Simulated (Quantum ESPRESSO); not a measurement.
# BP(110), H on both faces: a series in the number of layers, part 7 of 11

Aim: how the results for BP(110), H on both faces change with the number of layers.

Quantum ESPRESSO 7.5; plane-wave DFT, PBE, GBRV ultrasoft pseudopotentials.

So far. Step 8 (Potential by pp.x, 3 layers): The slope in the vacuum is 0.100 eV/Å for an applied 0.10 V/Å, as it should be. Step 10 (Band structure, 3 layers): Along this path the valence top lies at Γ and the conduction bottom at Γ.

### 11. Relaxing the ions, 4 layers

System of this step: BP(110), H on both faces, 4 layers. The cell holds 12 atoms: 4 H, 4 B and 4 P. Cell: a = 4.545 Å, b = 3.215 Å, c = 23.145 Å, α = 90.0°, β = 90.0°, γ = 90.0°. It derives from BP. Vacuum lies along c.

m1.relax.in

```
&control
  prefix = 'm1.relax'
  outdir = './out'
  pseudo_dir = './pseudo'
  nstep = 80
  forc_conv_thr = 0.0006
  calculation = 'relax'
/
&system
  ibrav = 0
  nat = 12
  ntyp = 3
  ecutwfc = 40
  ecutrho = 200
  occupations = 'smearing'
  smearing = 'fd'
  degauss = 0.002
/
&electrons
  conv_thr = 1e-08
  mixing_beta = 0.4
  electron_maxstep = 120
  mixing_mode = 'plain'
/
&ions
/
ATOMIC_SPECIES
  H   1.0080  h_pbe_v1.4.uspp.F.UPF
  B   10.8100  b_pbe_v1.4.uspp.F.UPF
  P   30.9738  p_pbe_v1.5.uspp.F.UPF
CELL_PARAMETERS angstrom
  4.54541306200000 0.00000000000000 0.00000000000000
  0.00000000000000 3.21512276000000 0.00000000000000
  0.00000000000000 0.00000000000000 23.14525222318571
ATOMIC_POSITIONS crystal
  H   0.431452941700 0.500000000000 0.345405485270
  H   0.847731797100 0.000000000000 0.353513629205
  B   0.000000000000 0.000000000000 0.395816988869
  P   0.250000000000 0.500000000000 0.395816988869
  B   0.500000000000 0.500000000000 0.465272329623
  P   0.750000000000 0.000000000000 0.465272329623
  B   0.000000000000 0.000000000000 0.534727670377
  P   0.250000000000 0.500000000000 0.534727670377
  B   0.500000000000 0.500000000000 0.604183011131
  P   0.750000000000 0.000000000000 0.604183011131
  H   0.347731797100 0.500000000000 0.646486370795
  H   0.931452941700 0.000000000000 0.654594514730
K_POINTS automatic
  4 6 1 0 0 0
```

On the command line:

```sh
OMP_NUM_THREADS=1 mpirun -n 4 pw.x -nk 2 -in m1.relax.in > m1.relax.out
```

The program printed:

```text
[banner, memory and clock lines left out]
Program PWSCF v.7.5 starts
[...]
Message from routine setup:
[...]
number of electrons       =        36.00
     number of Kohn-Sham states=           22
     kinetic-energy cutoff     =      40.0000  Ry
     charge density cutoff     =     200.0000  Ry
[...]
number of k points=    12  Fermi-Dirac smearing, width (Ry)=  0.0020
[...]
Dense  grid:   109089 G-vectors     FFT dimensions: (  40,  30, 200)
[...]
negative rho (up, down):  1.486E-04 0.000E+00
     Starting wfcs are   36 randomized atomic wfcs
[...]
negative rho (up, down):  2.042E-04 0.000E+00
[...]
estimated scf accuracy    <       0.92052942 Ry
[...]
negative rho (up, down):  2.655E-04 0.000E+00
[...]
estimated scf accuracy    <       0.13906605 Ry
[...]
negative rho (up, down):  3.426E-04 0.000E+00
[...]
estimated scf accuracy    <       0.01894644 Ry
[...]
negative rho (up, down):  3.920E-04 0.000E+00
[...]
estimated scf accuracy    <       0.00293823 Ry
[...]
negative rho (up, down):  4.082E-04 0.000E+00
[...]
estimated scf accuracy    <       0.00040726 Ry
[...]
negative rho (up, down):  4.204E-04 0.000E+00
[...]
estimated scf accuracy    <       0.00006329 Ry
[...]
negative rho (up, down):  4.270E-04 0.000E+00
[...]
estimated scf accuracy    <       0.00001660 Ry
[...]
negative rho (up, down):  4.296E-04 0.000E+00
[...]
estimated scf accuracy    <       0.00000035 Ry
[...]
negative rho (up, down):  4.313E-04 0.000E+00
[...]
estimated scf accuracy    <       0.00000143 Ry
[...]
negative rho (up, down):  4.322E-04 0.000E+00
[...]
estimated scf accuracy    <       0.00000003 Ry
[...]
negative rho (up, down):  4.336E-04 0.000E+00
[...]
the Fermi energy is     0.7644 ev
!    total energy              =     -92.55946551 Ry
     estimated scf accuracy    <          4.7E-09 Ry
     smearing contrib. (-TS)   =      -0.00000000 Ry
     internal energy E=F+TS    =     -92.55946551 Ry
[...]
one-electron contribution =   -1045.47970792 Ry
     hartree contribution      =     531.05737379 Ry
     xc contribution           =     -38.65636712 Ry
     ewald contribution        =     460.51923574 Ry
     convergence has been achieved in  11 iterations
     negative rho (up, down):  4.336E-04 0.000E+00
[...]
Total force =     0.059569     Total SCF correction =     0.000066
[...]
negative rho (up, down):  4.350E-04 0.000E+00
[...]
negative rho (up, down):  4.339E-04 0.000E+00
[...]
estimated scf accuracy    <       0.00024148 Ry
[...]
negative rho (up, down):  4.339E-04 0.000E+00
[...]
estimated scf accuracy    <       0.00006539 Ry
[...]
negative rho (up, down):  4.340E-04 0.000E+00
[...]
estimated scf accuracy    <       0.00001571 Ry
[...]
negative rho (up, down):  4.343E-04 0.000E+00
[...]
estimated scf accuracy    <       0.00000145 Ry
[...]
negative rho (up, down):  4.345E-04 0.000E+00
[...]
estimated scf accuracy    <       0.00000025 Ry
[...]
negative rho (up, down):  4.346E-04 0.000E+00
[...]
estimated scf accuracy    <       0.00000002 Ry
[...]
negative rho (up, down):  4.348E-04 0.000E+00
[...]
the Fermi energy is     0.7517 ev
!    total energy              =     -92.56185393 Ry
     estimated scf accuracy    <          2.9E-09 Ry
     smearing contrib. (-TS)   =      -0.00000000 Ry
     internal energy E=F+TS    =     -92.56185393 Ry
[...]
one-electron contribution =   -1046.68545919 Ry
     hartree contribution      =     531.62127561 Ry
     xc contribution           =     -38.65291425 Ry
     ewald contribution        =     461.15524391 Ry
     convergence has been achieved in   7 iterations
     negative rho (up, down):  4.348E-04 0.000E+00
[...]
Total force =     0.029509     Total SCF correction =     0.000048
[...]
negative rho (up, down):  4.365E-04 0.000E+00
[...]
negative rho (up, down):  4.357E-04 0.000E+00
[...]
estimated scf accuracy    <       0.00019939 Ry
[...]
negative rho (up, down):  4.357E-04 0.000E+00
[...]
estimated scf accuracy    <       0.00005992 Ry
[...]
negative rho (up, down):  4.354E-04 0.000E+00
[...]
estimated scf accuracy    <       0.00001287 Ry
[...]
negative rho (up, down):  4.354E-04 0.000E+00
[...]
estimated scf accuracy    <       0.00000160 Ry
[...]
negative rho (up, down):  4.355E-04 0.000E+00
[...]
estimated scf accuracy    <       0.00000021 Ry
[...]
negative rho (up, down):  4.356E-04 0.000E+00
[...]
estimated scf accuracy    <       0.00000002 Ry
[...]
negative rho (up, down):  4.358E-04 0.000E+00
[...]
the Fermi energy is     0.7462 ev
!    total energy              =     -92.56304705 Ry
     estimated scf accuracy    <          1.3E-09 Ry
     smearing contrib. (-TS)   =      -0.00000000 Ry
     internal energy E=F+TS    =     -92.56304705 Ry
[...]
one-electron contribution =   -1047.69613808 Ry
     hartree contribution      =     532.10389639 Ry
     xc contribution           =     -38.66283202 Ry
     ewald contribution        =     461.69202666 Ry
     convergence has been achieved in   7 iterations
     negative rho (up, down):  4.358E-04 0.000E+00
[...]
Total force =     0.022370     Total SCF correction =     0.000037
[...]
negative rho (up, down):  4.373E-04 0.000E+00
[...]
negative rho (up, down):  4.366E-04 0.000E+00
[...]
estimated scf accuracy    <       0.00019573 Ry
[...]
negative rho (up, down):  4.365E-04 0.000E+00
[...]
estimated scf accuracy    <       0.00005792 Ry
[...]
negative rho (up, down):  4.362E-04 0.000E+00
[...]
estimated scf accuracy    <       0.00001305 Ry
[...]
negative rho (up, down):  4.361E-04 0.000E+00
[...]
estimated scf accuracy    <       0.00000125 Ry
[...]
negative rho (up, down):  4.363E-04 0.000E+00
[...]
estimated scf accuracy    <       0.00000030 Ry
[...]
negative rho (up, down):  4.364E-04 0.000E+00
[...]
estimated scf accuracy    <       0.00000008 Ry
[...]
negative rho (up, down):  4.364E-04 0.000E+00
[...]
estimated scf accuracy    <       0.00000005 Ry
[...]
negative rho (up, down):  4.365E-04 0.000E+00
[...]
estimated scf accuracy    <          2.1E-09 Ry
[...]
negative rho (up, down):  4.365E-04 0.000E+00
[...]
estimated scf accuracy    <          2.8E-09 Ry
[...]
negative rho (up, down):  4.366E-04 0.000E+00
[...]
the Fermi energy is     0.7446 ev
[...]
hartree contribution      =     534.38626239 Ry
     xc contribution           =     -38.70510524 Ry
     ewald contribution        =     464.05635466 Ry
     convergence has been achieved in   9 iterations
     negative rho (up, down):  4.368E-04 0.000E+00
[...]
Total force =     0.007320     Total SCF correction =     0.000005
[...]
negative rho (up, down):  4.375E-04 0.000E+00
[...]
negative rho (up, down):  4.371E-04 0.000E+00
[...]
estimated scf accuracy    <       0.00002433 Ry
[...]
negative rho (up, down):  4.369E-04 0.000E+00
[...]
estimated scf accuracy    <       0.00000596 Ry
[...]
negative rho (up, down):  4.367E-04 0.000E+00
[...]
estimated scf accuracy    <       0.00000164 Ry
[...]
negative rho (up, down):  4.366E-04 0.000E+00
[...]
estimated scf accuracy    <       0.00000017 Ry
[...]
negative rho (up, down):  4.366E-04 0.000E+00
[...]
estimated scf accuracy    <       0.00000004 Ry
[...]
negative rho (up, down):  4.366E-04 0.000E+00
[...]
estimated scf accuracy    <       0.00000001 Ry
[...]
negative rho (up, down):  4.366E-04 0.000E+00
[...]
estimated scf accuracy    <          2.1E-10 Ry
[...]
negative rho (up, down):  4.366E-04 0.000E+00
[...]
estimated scf accuracy    <          3.5E-10 Ry
[...]
negative rho (up, down):  4.367E-04 0.000E+00
[...]
the Fermi energy is     0.7307 ev
!    total energy              =     -92.56454945 Ry
     estimated scf accuracy    <          9.4E-11 Ry
     smearing contrib. (-TS)   =      -0.00000000 Ry
     internal energy E=F+TS    =     -92.56454945 Ry
[...]
one-electron contribution =   -1053.18892947 Ry
     hartree contribution      =     534.82526832 Ry
     xc contribution           =     -38.70681230 Ry
     ewald contribution        =     464.50592401 Ry
     convergence has been achieved in   9 iterations
     negative rho (up, down):  4.367E-04 0.000E+00
[...]
Total force =     0.005173     Total SCF correction =     0.000026
[...]
negative rho (up, down):  4.371E-04 0.000E+00
[...]
negative rho (up, down):  4.367E-04 0.000E+00
[...]
estimated scf accuracy    <       0.00001252 Ry
[...]
negative rho (up, down):  4.365E-04 0.000E+00
[...]
estimated scf accuracy    <       0.00000306 Ry
[...]
negative rho (up, down):  4.364E-04 0.000E+00
[...]
estimated scf accuracy    <       0.00000082 Ry
[...]
negative rho (up, down):  4.363E-04 0.000E+00
[...]
estimated scf accuracy    <       0.00000010 Ry
[...]
negative rho (up, down):  4.363E-04 0.000E+00
[...]
estimated scf accuracy    <       0.00000002 Ry
[...]
negative rho (up, down):  4.363E-04 0.000E+00
[...]
estimated scf accuracy    <          3.1E-09 Ry
[...]
negative rho (up, down):  4.363E-04 0.000E+00
[...]
estimated scf accuracy    <          1.4E-10 Ry
[...]
negative rho (up, down):  4.363E-04 0.000E+00
[...]
the Fermi energy is     0.7282 ev
!    total energy              =     -92.56458556 Ry
     estimated scf accuracy    <          4.4E-12 Ry
     smearing contrib. (-TS)   =      -0.00000000 Ry
     internal energy E=F+TS    =     -92.56458556 Ry
[...]
one-electron contribution =   -1053.81335846 Ry
     hartree contribution      =     535.13401943 Ry
     xc contribution           =     -38.70832852 Ry
     ewald contribution        =     464.82308200 Ry
     convergence has been achieved in   8 iterations
     negative rho (up, down):  4.363E-04 0.000E+00
[...]
Total force =     0.004278     Total SCF correction =     0.000001
[...]
negative rho (up, down):  4.367E-04 0.000E+00
[...]
negative rho (up, down):  4.362E-04 0.000E+00
[...]
estimated scf accuracy    <       0.00001429 Ry
[...]
negative rho (up, down):  4.359E-04 0.000E+00
[...]
estimated scf accuracy    <       0.00000289 Ry
[...]
negative rho (up, down):  4.358E-04 0.000E+00
[...]
estimated scf accuracy    <       0.00000086 Ry
[...]
negative rho (up, down):  4.357E-04 0.000E+00
[...]
estimated scf accuracy    <       0.00000011 Ry
[...]
negative rho (up, down):  4.357E-04 0.000E+00
[...]
estimated scf accuracy    <       0.00000002 Ry
[...]
negative rho (up, down):  4.357E-04 0.000E+00
[...]
estimated scf accuracy    <          9.5E-09 Ry
[...]
negative rho (up, down):  4.357E-04 0.000E+00
[...]
the Fermi energy is     0.7266 ev
!    total energy              =     -92.56461779 Ry
     estimated scf accuracy    <          8.8E-11 Ry
     smearing contrib. (-TS)   =      -0.00000000 Ry
     internal energy E=F+TS    =     -92.56461779 Ry
[...]
one-electron contribution =   -1054.41453826 Ry
     hartree contribution      =     535.43234055 Ry
     xc contribution           =     -38.71116033 Ry
     ewald contribution        =     465.12874025 Ry
     convergence has been achieved in   7 iterations
     negative rho (up, down):  4.357E-04 0.000E+00
[...]
Total force =     0.004261     Total SCF correction =     0.000009
[...]
negative rho (up, down):  4.360E-04 0.000E+00
[...]
negative rho (up, down):  4.354E-04 0.000E+00
[...]
estimated scf accuracy    <       0.00001790 Ry
[...]
negative rho (up, down):  4.350E-04 0.000E+00
[...]
estimated scf accuracy    <       0.00000321 Ry
[...]
negative rho (up, down):  4.348E-04 0.000E+00
[...]
estimated scf accuracy    <       0.00000091 Ry
[...]
negative rho (up, down):  4.347E-04 0.000E+00
[...]
estimated scf accuracy    <       0.00000014 Ry
[...]
negative rho (up, down):  4.346E-04 0.000E+00
[...]
estimated scf accuracy    <       0.00000002 Ry
[...]
negative rho (up, down):  4.346E-04 0.000E+00
[...]
estimated scf accuracy    <          7.5E-09 Ry
[...]
negative rho (up, down):  4.346E-04 0.000E+00
[...]
estimated scf accuracy    <          1.3E-10 Ry
[...]
negative rho (up, down):  4.346E-04 0.000E+00
[...]
the Fermi energy is     0.7259 ev
!    total energy              =     -92.56464649 Ry
     estimated scf accuracy    <          3.0E-11 Ry
     smearing contrib. (-TS)   =      -0.00000000 Ry
     internal energy E=F+TS    =     -92.56464649 Ry
[...]
one-electron contribution =   -1054.98207517 Ry
     hartree contribution      =     535.71548916 Ry
     xc contribution           =     -38.71551110 Ry
     ewald contribution        =     465.41745062 Ry
     convergence has been achieved in   8 iterations
     negative rho (up, down):  4.346E-04 0.000E+00
[...]
Total force =     0.003829     Total SCF correction =     0.000005
[...]
negative rho (up, down):  4.348E-04 0.000E+00
[...]
negative rho (up, down):  4.344E-04 0.000E+00
[...]
estimated scf accuracy    <       0.00001030 Ry
[...]
negative rho (up, down):  4.340E-04 0.000E+00
[...]
estimated scf accuracy    <       0.00000169 Ry
[...]
negative rho (up, down):  4.338E-04 0.000E+00
[...]
estimated scf accuracy    <       0.00000040 Ry
[...]
negative rho (up, down):  4.337E-04 0.000E+00
[...]
estimated scf accuracy    <       0.00000007 Ry
[...]
negative rho (up, down):  4.337E-04 0.000E+00
[...]
estimated scf accuracy    <          9.3E-09 Ry
[...]
negative rho (up, down):  4.337E-04 0.000E+00
[...]
estimated scf accuracy    <          2.3E-09 Ry
[...]
negative rho (up, down):  4.336E-04 0.000E+00
[...]
the Fermi energy is     0.7263 ev
!    total energy              =     -92.56466330 Ry
     estimated scf accuracy    <          6.3E-11 Ry
     smearing contrib. (-TS)   =      -0.00000000 Ry
     internal energy E=F+TS    =     -92.56466330 Ry
[...]
one-electron contribution =   -1055.28803913 Ry
     hartree contribution      =     535.86977526 Ry
     xc contribution           =     -38.71929096 Ry
     ewald contribution        =     465.57289152 Ry
     convergence has been achieved in   7 iterations
     negative rho (up, down):  4.336E-04 0.000E+00
[...]
```

Elapsed: 3.1 min, on 4 MPI ranks of Arm Neoverse V2, shared host; peak memory 0.72 GiB.

The steps of the relaxation:

```csv
step,energy less that of the first step (eV),largest force (eV/Å)
1,0.0000,0.7804
2,-0.0325,0.3833
3,-0.0487,0.3411
4,-0.0587,0.1837
5,-0.0635,0.1589
6,-0.0665,0.1173
7,-0.0683,0.0728
8,-0.0692,0.0553
9,-0.0697,0.0450
10,-0.0701,0.0453
11,-0.0705,0.0343
12,-0.0707,0.0242
13,-0.0708,0.0125
```

The atoms that moved most (Å):

```csv
atom,dx,dy,dz,length
H1,-0.040,0.000,0.055,0.069
H12,-0.040,0.000,-0.055,0.069
P4,-0.029,0.000,0.056,0.063
P10,-0.029,0.000,-0.056,0.063
H11,0.022,0.000,0.017,0.028
H2,0.022,0.000,-0.017,0.028
B5,0.018,0.000,0.000,0.018
B7,0.018,0.000,0.000,0.018
```

The relaxed structure:

```cif
data_structure
_symmetry_space_group_name_H-M 'P 1'
_symmetry_Int_Tables_number 1
_cell_length_a 4.5454
_cell_length_b 3.2151
_cell_length_c 23.1453
_cell_angle_alpha 90.000
_cell_angle_beta 90.000
_cell_angle_gamma 90.000
_cell_volume 338.25
loop_
_atom_site_label
_atom_site_type_symbol
_atom_site_fract_x
_atom_site_fract_y
_atom_site_fract_z
_atom_site_occupancy
H1 H 0.42260 0.50000 0.34780 1
H2 H 0.85263 0.00000 0.35278 1
B3 B 0.00314 0.00000 0.39592 1
P4 P 0.24360 0.50000 0.39822 1
B5 B 0.50403 0.50000 0.46526 1
P6 P 0.75318 0.00000 0.46517 1
B7 B 0.00403 0.00000 0.53474 1
P8 P 0.25318 0.50000 0.53483 1
B9 B 0.50314 0.50000 0.60408 1
P10 P 0.74360 0.00000 0.60178 1
H11 H 0.35263 0.50000 0.64722 1
H12 H 0.92260 0.00000 0.65220 1
```

The relaxation lowers the energy by 6 meV an atom.

This step gave:

| Property | Result |
| --- | --- |
| free energy | -1259.4065 eV |
| Fermi energy | 0.7269 eV |

### 12. SCF with pw.x, 4 layers

m1.f0.in

```
&control
  prefix = 'm1.f0'
  outdir = './out'
  pseudo_dir = './pseudo'
  calculation = 'scf'
  tprnfor = .true.
  tefield = .true.
  dipfield = .true.
/
&system
  ibrav = 0
  nat = 12
  ntyp = 3
  ecutwfc = 40
  ecutrho = 200
  occupations = 'smearing'
  smearing = 'fd'
  degauss = 0.002
  edir = 3
  emaxpos = 0.97
  eopreg = 0.04
  eamp = 0.0
  nbnd = 22
/
&electrons
  conv_thr = 1e-09
  mixing_beta = 0.4
  electron_maxstep = 120
  mixing_mode = 'plain'
/
ATOMIC_SPECIES
  H   1.0080  h_pbe_v1.4.uspp.F.UPF
  B   10.8100  b_pbe_v1.4.uspp.F.UPF
  P   30.9738  p_pbe_v1.5.uspp.F.UPF
CELL_PARAMETERS angstrom
  4.54541306200000 0.00000000000000 0.00000000000000
  0.00000000000000 3.21512276000000 0.00000000000000
  0.00000000000000 0.00000000000000 23.14525222318571
ATOMIC_POSITIONS crystal
  H   0.422603000900 0.500000000000 0.347801621900
  H   0.852632845400 0.000000000000 0.352783514700
  B   0.003138955200 0.000000000000 0.395915835600
  P   0.243600115200 0.500000000000 0.398220853400
  B   0.504027617800 0.500000000000 0.465263477900
  P   0.753182204400 0.000000000000 0.465172298500
  B   0.004027617800 0.000000000000 0.534736522100
  P   0.253182204400 0.500000000000 0.534827701500
  B   0.503138955200 0.500000000000 0.604084164400
  P   0.743600115200 0.000000000000 0.601779146600
  H   0.352632845400 0.500000000000 0.647216485300
  H   0.922603000900 0.000000000000 0.652198378100
K_POINTS automatic
  4 6 1 0 0 0
```

On the command line:

```sh
OMP_NUM_THREADS=1 mpirun -n 4 pw.x -nk 2 -in m1.f0.in > m1.f0.out
```

The program printed:

```text
[banner, memory and clock lines left out]
Program PWSCF v.7.5 starts
[...]
number of electrons       =        36.00
     number of Kohn-Sham states=           22
     kinetic-energy cutoff     =      40.0000  Ry
     charge density cutoff     =     200.0000  Ry
[...]
number of k points=    14  Fermi-Dirac smearing, width (Ry)=  0.0020
[...]
Dense  grid:   109089 G-vectors     FFT dimensions: (  40,  27, 200)
[...]
negative rho (up, down):  1.509E-04 0.000E+00
[...]
Starting wfcs are   36 randomized atomic wfcs
[...]
negative rho (up, down):  2.066E-04 0.000E+00
[...]
estimated scf accuracy    <       0.91726588 Ry
[...]
negative rho (up, down):  2.681E-04 0.000E+00
[...]
estimated scf accuracy    <       0.14067024 Ry
[...]
negative rho (up, down):  3.651E-04 0.000E+00
[...]
estimated scf accuracy    <       0.01777840 Ry
[...]
negative rho (up, down):  3.945E-04 0.000E+00
[...]
estimated scf accuracy    <       0.00102012 Ry
[...]
negative rho (up, down):  4.111E-04 0.000E+00
[...]
estimated scf accuracy    <       0.00013286 Ry
[...]
negative rho (up, down):  4.210E-04 0.000E+00
[...]
estimated scf accuracy    <       0.00014635 Ry
[...]
negative rho (up, down):  4.278E-04 0.000E+00
[...]
estimated scf accuracy    <       0.00001073 Ry
[...]
negative rho (up, down):  4.310E-04 0.000E+00
[...]
estimated scf accuracy    <       0.00001311 Ry
[...]
negative rho (up, down):  4.326E-04 0.000E+00
[...]
estimated scf accuracy    <       0.00000145 Ry
[...]
negative rho (up, down):  4.336E-04 0.000E+00
[...]
estimated scf accuracy    <       0.00000052 Ry
[...]
negative rho (up, down):  4.342E-04 0.000E+00
[...]
estimated scf accuracy    <       0.00000005 Ry
[...]
negative rho (up, down):  4.345E-04 0.000E+00
[...]
estimated scf accuracy    <          3.4E-09 Ry
[...]
negative rho (up, down):  4.347E-04 0.000E+00
[...]
Total length         41.9887 bohr
[...]
estimated scf accuracy    <          1.9E-09 Ry
[...]
negative rho (up, down):  4.350E-04 0.000E+00
[...]
Computed dipole along edir(3) :
        Dipole               -0.0001 Ry au,         -0.0002 Debye
        Dipole field         -0.0000 Ry au,
        Potential amp.        0.0000 Ry
        Total length         41.9887 bohr
[...]
the Fermi energy is     0.7269 ev
!    total energy              =     -92.56466674 Ry
     estimated scf accuracy    <          3.7E-10 Ry
     smearing contrib. (-TS)   =      -0.00000000 Ry
     internal energy E=F+TS    =     -92.56466674 Ry
[...]
one-electron contribution =   -1055.32366265 Ry
     hartree contribution      =     535.88898446 Ry
     xc contribution           =     -38.72077600 Ry
     ewald contribution        =     465.59078746 Ry
     electric field correction =       0.00000000 Ry
     convergence has been achieved in  14 iterations
     negative rho (up, down):  4.350E-04 0.000E+00
[...]
Total force =     0.001249     Total SCF correction =     0.000051
[...]
```

Run time: 24 s. Hardware: 4 MPI ranks; peak memory 0.44 GiB; 94 s of CPU time.

This step gave:

| Quantity | Value |
| --- | --- |
| free energy | -1259.4064 eV |
| dipole along the normal | -4.16e-5 e·Å |
| valence top, on the run's zero | -0.6046 eV |
| conduction bottom, on the run's zero | 1.519 eV |
| gap by band count | 2.124 eV |

(Part 7 of 11 ends here.)

[Logs are printed without paths, hosts, clocks, repeated set-up lines and the standing remarks that a program may print on its own settings, such as how far it seeks lower states.]

[Hosts, paths, dates, database ids (printed as entryN), source tags and the programs' standing remarks are cut or masked in the printed files.]

[Maps of the electrostatic potential energy from the unnamed code leave out the sawtooth potential of an applied field or a dipole correction, so their vacuum need not be flat; planar profiles and work functions include it.]
